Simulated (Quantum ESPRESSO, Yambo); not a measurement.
# WSe2: Bethe-Salpeter spectra with Yambo, part 2 of 2

Aim: follow the lowest exciton of WSe2 as the mesh is refined.

Quantum ESPRESSO 7.5 and Yambo 5.3.0; PBE and many-body steps on it, plane waves. Known limits of the many-body steps: not at the basis limit; no spin-orbit coupling; bindings not settled in the k mesh.

So far. Step 20 (Triplet (no exchange term)): The lowest triplet lies at 1.908 eV; without spin-orbit coupling triplets are dark, so no spectrum is read. Step 21 (Empty states on the mesh, 18×18×1 mesh, 49 bands): On this mesh the gap is 1.543 eV.

## Step 23: k mesh (18×18×1)

This step: Bethe-Salpeter equation on PBE with a scissors shift, plane waves, norm-conserving pseudopotentials.

Input file bse10.in:

```
optics
bss
bse
em1s
dipoles
rim_cut
rim_w
RandQpts= 3000000
RandGvec= 100 RL
CUTGeo= "slab z"
RandGvecW= 9 RL
Chimod= "HARTREE"
BSKmod= "SEX"
BSEmod= "resonant"
BSSmod= "d"
BSENGexx= 20 Ry
BSENGBlk= 4 Ry
% BSEQptR
 1 | 1 |
%
% BSEBands
 29 | 34 |
%
% BEnRange
 0 | 5 | eV
%
% BDmRange
 0.05 | 0.05 | eV
%
BEnSteps= 101
% BLongDir
 1 | 0 | 0 |
%
% BndsRnXs
 23 | 49 |
%
NGsBlkXs= 4 Ry
% LongDrXs
 1 | 1 | 0 |
%
% KfnQP_E
 0.903 | 1.0 | 1.0 |
%
WRbsWF
FFTGvecs= 47 Ry
```

Run with:

```sh
$ OMP_NUM_THREADS=2 mpirun -n 4 yambo -F bse10.in -J bse10 -C bse10 > bse10.log
```

Numbers from this step:

| Property | Result |
| --- | --- |
| transitions in the window | 2916 |
| direct gap of the transition levels | 2.446 eV |
| lowest state | 1.967 eV |
| first strong exciton (over a fiftieth of the strongest listed) | 1.967 eV |
| binding of the lowest state below the direct gap | 0.4797 eV |

The lowest state lies at 1.967 eV, 0.480 eV under the direct gap.

The window of bands is narrower than in the first exciton run, so this row is not like for like with it.

The program warns that the window of bands cuts a degenerate level, which breaks the symmetry of states and spectrum.

## Step 24: Triplet (no exchange term)

bse11.in, as its differences from bse10.in of step 23:

```diff
@@ -15,3 +15,3 @@
 BSSmod= "d"
-BSENGexx= 20 Ry
+BSENGexx= 1 RL
 BSENGBlk= 4 Ry
```

Run with:

```sh
$ OMP_NUM_THREADS=2 mpirun -n 4 yambo -F bse11.in -J bse11,bse10_W -C bse11 > bse11.log
```

The lowest triplet lies at 1.940 eV; without spin-orbit coupling triplets are dark, so no spectrum is read.

The program warns that the window of bands cuts a degenerate level, which breaks the symmetry of states and spectrum.

## Step 25: Empty states on the mesh, 21×21×1 mesh, 49 bands

This step: Quantum ESPRESSO 7.5; DFT, PBE, plane waves, norm-conserving pseudopotentials.

Input file pw.in:

```
&control
  calculation = 'nscf'
  prefix = 'x'
  outdir = 'o'
  pseudo_dir = 'pseudo'
/
&system
  ibrav = 0
  nat = 3
  ntyp = 2
  ecutwfc = 104.0
  nbnd = 49
  force_symmorphic = .true.
/
&electrons
  conv_thr = 1e-9
  electron_maxstep = 80
  diago_full_acc = .true.
  diago_thr_init = 5e-6
/
ATOMIC_SPECIES
  W 183.84 W.upf
  Se 78.971 Se.upf
CELL_PARAMETERS angstrom
  3.3222559207 -0.0000000002 0.0000000000
  -1.6611279602 2.8771580253 0.0000000000
  0.0000000000 0.0000000000 16.0000000000
ATOMIC_POSITIONS crystal
  W 0.3333333333 0.6666666667 0.5000000000
  Se 0.6666666667 0.3333333333 0.6049054918
  Se 0.6666666667 0.3333333333 0.3950945082
K_POINTS automatic
  21 21 1 0 0 0
```

Run with:

```sh
$ OMP_NUM_THREADS=1 mpirun -n 8 pw.x -nk 4 -in pw.in > pw.out
```

The job ended after 40 s (8 MPI ranks; peak memory 0.85 GiB).

Numbers from this step:

| Item | Value |
| --- | --- |
| gap | 1.543 eV |
| k of the valence top | 0.3333, 0.3333, 0 |
| k of the conduction bottom | 0.3333, 0.3333, 0 |
| least direct gap | 1.543 eV |
| k points computed | 48 |
| lowest point of the top converged band, above the valence top | 12.44 eV |

On this mesh the gap is 1.543 eV.

## Step 26: Conversion and set-up

This step: Yambo 5.3.0; conversion and set-up on PBE, plane waves, norm-conserving pseudopotentials.

Run with:

```sh
$ (cd o/x.save; p2y > p2y.log; mv SAVE ../..); yambo > setup.log
```

## Step 27: k mesh (21×21×1)

This step: Bethe-Salpeter equation on PBE with a scissors shift, plane waves, norm-conserving pseudopotentials.

bse12.in, as its differences from bse11.in of step 24:

```diff
@@ -15,3 +15,3 @@
 BSSmod= "d"
-BSENGexx= 1 RL
+BSENGexx= 20 Ry
 BSENGBlk= 4 Ry
@@ -21,3 +21,3 @@
 % BSEBands
- 29 | 34 |
+ 29 | 33 |
 %
```

Run with:

```sh
$ OMP_NUM_THREADS=2 mpirun -n 4 yambo -F bse12.in -J bse12 -C bse12 > bse12.log
```

This step gave:

- transitions in the window: 2646
- direct gap of the transition levels: 2.446 eV
- lowest state: 1.988 eV
- first strong exciton (over a fiftieth of the strongest listed): 1.988 eV
- binding of the lowest state below the direct gap: 0.4585 eV

The lowest state lies at 1.988 eV, 0.458 eV under the direct gap.

The window of bands is narrower than in the first exciton run, so this row is not like for like with it.

## Step 28: Triplet (no exchange term)

bse13.in, as its differences from bse12.in of step 27:

```diff
@@ -15,3 +15,3 @@
 BSSmod= "d"
-BSENGexx= 20 Ry
+BSENGexx= 1 RL
 BSENGBlk= 4 Ry
```

Run with:

```sh
$ OMP_NUM_THREADS=2 mpirun -n 4 yambo -F bse13.in -J bse13,bse12_W -C bse13 > bse13.log
```

The lowest triplet lies at 1.957 eV; without spin-orbit coupling triplets are dark, so no spectrum is read.

## Step 29: Empty states on the mesh, 24×24×1 mesh, 49 bands

This step: Quantum ESPRESSO 7.5; DFT, PBE, plane waves, norm-conserving pseudopotentials.

Changes to pw.in since step 25:

```diff
@@ -32,2 +32,2 @@
 K_POINTS automatic
-  21 21 1 0 0 0
+  24 24 1 0 0 0
```

Run with:

```sh
$ OMP_NUM_THREADS=1 mpirun -n 8 pw.x -nk 4 -in pw.in > pw.out
```

The job ended after 50 s (8 MPI ranks; peak memory 0.86 GiB).

This step gave:

```
gap                                                           : 1.543 eV
k of the valence top                                          : 0.3333, 0.3333, 0
k of the conduction bottom                                    : 0.3333, 0.3333, 0
least direct gap                                              : 1.543 eV
k points computed                                             : 61
lowest point of the top converged band, above the valence top : 12.41 eV
```

On this mesh the gap is 1.543 eV.

## Step 30: Conversion and set-up

This step: Yambo 5.3.0; conversion and set-up on PBE, plane waves, norm-conserving pseudopotentials.

Run with:

```sh
$ (cd o/x.save; p2y > p2y.log; mv SAVE ../..); yambo > setup.log
```

## Step 31: k mesh (24×24×1)

This step: Bethe-Salpeter equation on PBE with a scissors shift, plane waves, norm-conserving pseudopotentials.

bse14.in, as its differences from bse13.in of step 28:

```diff
@@ -15,3 +15,3 @@
 BSSmod= "d"
-BSENGexx= 1 RL
+BSENGexx= 20 Ry
 BSENGBlk= 4 Ry
```

Run with:

```sh
$ OMP_NUM_THREADS=2 mpirun -n 4 yambo -F bse14.in -J bse14 -C bse14 > bse14.log
```

Numbers from this step:

* transitions in the window: 3456
* direct gap of the transition levels: 2.446 eV
* lowest state: 1.999 eV
* first strong exciton (over a fiftieth of the strongest listed): 1.999 eV
* binding of the lowest state below the direct gap: 0.4474 eV

The lowest state lies at 1.999 eV, 0.447 eV under the direct gap.

The window of bands is narrower than in the first exciton run, so this row is not like for like with it.

## Step 32: Triplet (no exchange term)

bse15.in, as its differences from bse14.in of step 31:

```diff
@@ -15,3 +15,3 @@
 BSSmod= "d"
-BSENGexx= 20 Ry
+BSENGexx= 1 RL
 BSENGBlk= 4 Ry
```

Run with:

```sh
$ OMP_NUM_THREADS=2 mpirun -n 4 yambo -F bse15.in -J bse15,bse14_W -C bse15 > bse15.log
```

The lowest triplet lies at 1.966 eV; without spin-orbit coupling triplets are dark, so no spectrum is read.

## Step 33: Spectrum in a wider window

Input file bse16.in:

```
optics
bss
bse
em1s
dipoles
rim_cut
rim_w
RandQpts= 3000000
RandGvec= 100 RL
CUTGeo= "slab z"
RandGvecW= 9 RL
Chimod= "HARTREE"
BSKmod= "SEX"
BSEmod= "resonant"
BSSmod= "h"
BSENGexx= 20 Ry
BSENGBlk= 4 Ry
% BSEQptR
 1 | 1 |
%
% BSEBands
 28 | 36 |
%
% BEnRange
 0 | 7 | eV
%
% BDmRange
 0.1 | 0.1 | eV
%
BEnSteps= 141
% BLongDir
 1 | 0 | 0 |
%
% BndsRnXs
 23 | 49 |
%
NGsBlkXs= 4 Ry
% LongDrXs
 1 | 1 | 0 |
%
% KfnQP_E
 0.903 | 1.0 | 1.0 |
%
BSHayTrs= -0.02
FFTGvecs= 47 Ry
```

Run with:

```sh
$ OMP_NUM_THREADS=2 mpirun -n 4 yambo -F bse16.in -J bse16,bse14_W -C bse16 > bse16.log
```

This step gave:

```yaml
transitions_in_the_window: 11520
direct_gap_of_the_transition_levels: 2.446 eV
```

The Im polarisability of the sheet has structure finer than the step of the table below, so its rows give means over 0.25 eV, whole bins alone (the curve runs from 0 to 7 eV). Peaks (eV: height): BSE 2.000: 12.1, 2.800: 38.1, 3.900: 27.4; no electron-hole interaction 3.500: 28.2, 4.050: 17.9, 4.600: 18.4.

Sheet polarisability (bohr); field along x; broadening 0.1 eV; transition window only. Limits: finite bands, cutoff and mesh; no spin-orbit coupling; exciton not shown settled in the k mesh. Table of Im polarisability of the sheet by photon energy; means over each step:

```
photon energy (eV)    BSE  no electron-hole interaction
              0.25  0.222                         0.132
              0.50  0.272                         0.153
              0.75  0.342                         0.180
              1.00  0.451                         0.216
              1.25  0.641                         0.265
              1.50   1.06                         0.339
              1.75   2.77                         0.461
              2.00   9.42                         0.706
              2.25   7.54                          1.55
              2.50   11.4                          5.23
              2.75   30.3                          6.59
              3.00   23.0                          7.59
              3.25   20.5                          12.8
              3.50   16.3                          25.3
              3.75   18.7                          17.4
              4.00   19.8                          16.5
              4.25   15.1                          15.4
              4.50   13.4                          16.3
              4.75   10.2                          16.0
              5.00   8.72                          16.5
              5.25   8.99                          15.0
              5.50   8.66                          11.3
              5.75   7.13                          11.1
              6.00   6.35                          11.3
              6.25   6.15                          10.4
              6.50   5.64                          8.51
              6.75   4.38                          7.08
```

## Step 34: The runs together

```
                       run     mesh  transitions  broadening (eV)  direct gap (eV)  lowest state (eV)  binding (eV)  tallest peak (eV)  height
                  excitons    6×6×1          540             0.05            2.446              1.740         0.707               2.80    48.1
triplet (no exchange term)    6×6×1          540             0.05            2.446              1.694         0.753                  -       -
            k mesh (9×9×1)    9×9×1          972             0.05            2.446              1.805         0.641               2.75    60.0
triplet (no exchange term)    9×9×1          972             0.05            2.446              1.778         0.668                  -       -
          k mesh (12×12×1)  12×12×1         2160             0.05            2.446              1.878         0.568               2.75    57.8
triplet (no exchange term)  12×12×1         2160             0.05            2.446              1.855         0.591                  -       -
          k mesh (15×15×1)  15×15×1         2700             0.05            2.446              1.932         0.515               2.75    51.6
triplet (no exchange term)  15×15×1         2700             0.05            2.446              1.908         0.538                  -       -
          k mesh (18×18×1)  18×18×1         2916             0.05            2.446              1.967         0.480               2.80    49.7
triplet (no exchange term)  18×18×1         2916             0.05            2.446              1.940         0.506                  -       -
          k mesh (21×21×1)  21×21×1         2646             0.05            2.446              1.988         0.458               2.80    50.1
triplet (no exchange term)  21×21×1         2646             0.05            2.446              1.957         0.489                  -       -
          k mesh (24×24×1)  24×24×1         3456             0.05            2.446              1.999         0.447               2.80    49.0
triplet (no exchange term)  24×24×1         3456             0.05            2.446              1.966         0.481                  -       -
spectrum in a wider window  24×24×1        11520              0.1            2.446                  -             -               2.80    38.1
```

## Step 35: Outcome

```
excitons                   : lowest state 1.740 eV (not settled in the k mesh)
triplet (no exchange term) : lowest state 1.694 eV (not settled in the k mesh)
k mesh (9×9×1)             : lowest state 1.805 eV (not settled in the k mesh)
triplet (no exchange term) : lowest state 1.778 eV (not settled in the k mesh)
k mesh (12×12×1)           : lowest state 1.878 eV (not settled in the k mesh)
triplet (no exchange term) : lowest state 1.855 eV (not settled in the k mesh)
k mesh (15×15×1)           : lowest state 1.932 eV (not settled in the k mesh)
triplet (no exchange term) : lowest state 1.908 eV (not settled in the k mesh)
k mesh (18×18×1)           : lowest state 1.967 eV (not settled in the k mesh)
triplet (no exchange term) : lowest state 1.940 eV (not settled in the k mesh)
```

On the 6×6×1 mesh the lowest exciton lies at 1.740 eV, 0.707 eV below the direct gap. The binding falls with the mesh: 0.46 eV on 21×21×1 and 0.45 eV on 24×24×1. A line in one over the number of k points through the two densest ends at 0.41 eV, a rough limit. Triplet (no exchange term), against «excitons (6×6×1)»: the lowest state moves by −0.046 eV (keys changed: BSENGexx). Triplets are dark. k mesh (9×9×1), against «excitons (6×6×1)»: the lowest state moves by +0.066 eV (keys changed: BSEBands, the mesh and the band window). Triplet (no exchange term), against «k mesh (9×9×1)»: the lowest state moves by −0.027 eV (keys changed: BSENGexx). Triplets are dark. k mesh (12×12×1), against «k mesh (9×9×1)»: the lowest state moves by +0.073 eV (keys changed: BSEBands, the mesh and the band window). Triplet (no exchange term), against «k mesh (12×12×1)»: the lowest state moves by −0.023 eV (keys changed: BSENGexx). Triplets are dark. k mesh (15×15×1), against «k mesh (12×12×1)»: the lowest state moves by +0.053 eV (keys changed: BSEBands, the mesh and the band window). Triplet (no exchange term), against «k mesh (15×15×1)»: the lowest state moves by −0.023 eV (keys changed: BSENGexx). Triplets are dark. k mesh (18×18×1), against «k mesh (15×15×1)»: the lowest state moves by +0.035 eV (keys changed: BSEBands, the mesh and the band window). Triplet (no exchange term), against «k mesh (18×18×1)»: the lowest state moves by −0.027 eV (keys changed: BSENGexx). Triplets are dark. A rigid shift treats all transitions alike. In the G0W0 table the openings from the upper filled bands to the empty bands at the same k run from +0.83 to +1.36 eV (median +0.95), where the shift is +0.90 eV, so peaks stand off by such differences. Lines within a few meV of each other can be one level split by numerical noise, or distinct levels. Screening is static and electronic alone, and only transitions inside the band window count. The many-body steps are scalar-relativistic: spin-orbit coupling is not in them.

[Paths, hosts, dates, memory and timing lines, banners, echoed tables and standing remarks are left out of the program output.]

[Logs are printed without paths, hosts, clocks, repeated set-up lines and the standing remarks that a program may print on its own settings, such as how far it seeks lower states.]

[Runs of the session that timed out or met a known fault of the program may be left out.]

[Hosts, paths, dates, database ids (printed as entryN), source tags and the programs' standing remarks are cut or masked in the printed files.]
